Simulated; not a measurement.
Computed results, one entry a study.

### Zr2CCl2 MXene bilayer (AB) in a perpendicular field

The cell holds 10 atoms: 4 Cl, 4 Zr and 2 C. Its edges and angles: a = 3.409 Å, b = 3.409 Å, c = 33.392 Å, α = 90.0°, β = 90.0°, γ = 120.0°. Regions: layer 1: Zr2CCl2 MXene, 5 atoms (2 Cl, 2 Zr and 1 C); layer 2: Zr2CCl2 MXene, 5 atoms (2 Cl, 2 Zr and 1 C). Vacuum lies along c.

```yaml
method: plane-wave DFT, PBE-D3(BJ), built-in PAW (and 3 further levels or steps)
program: unnamed code
settings_of_one_run: cutoff 420 eV, 18×18×1 k-mesh, smearing width 0.02585 eV, 2 layers, stack Zr2CCl2 MXene bilayer (AB), PAW set soft 2
cost: 13 runs, 8.9 min in all on 8 threads of AMD EPYC 7R32 (Zen 2), shared host (the runs of this entry)
notes: The program’s warnings: xc potential rough in thin density. There is no gap over 0.03 eV, with or without the field. The main runs have no spin polarisation; a magnetic state could lie lower and would change these results. The field series itself is without spin-orbit coupling. The MXene’s terminations sit over the metal atoms of its far layer; the site over carbon or nitrogen, which some compounds prefer, was not run.
gap_without_field: none
work_function_upper_face: 4.20 eV
equivalent_conductor_thickness_atoms_held: 16.6 Å
equivalent_conductor_thickness_atoms_relaxed: 16.7 Å
```

The induced dipole equals that of a perfect conductor 16.61 Å thick, while the outer atoms lie 15.39 Å apart. Letting the atoms follow the field adds 0.12 Å to the equivalent conductor thickness: the ionic part of the response.

[Logs are printed without paths, hosts, clocks, repeated set-up lines and the standing remarks that a program may print on its own settings, such as how far it seeks lower states.]

[Hosts, paths, dates, database ids (printed as entryN), source tags and the programs' standing remarks are cut or masked in the printed files.]

[Maps of the electrostatic potential energy from the program leave out the sawtooth potential of an applied field or a dipole correction, so their vacuum need not be flat; planar profiles and work functions include it.]
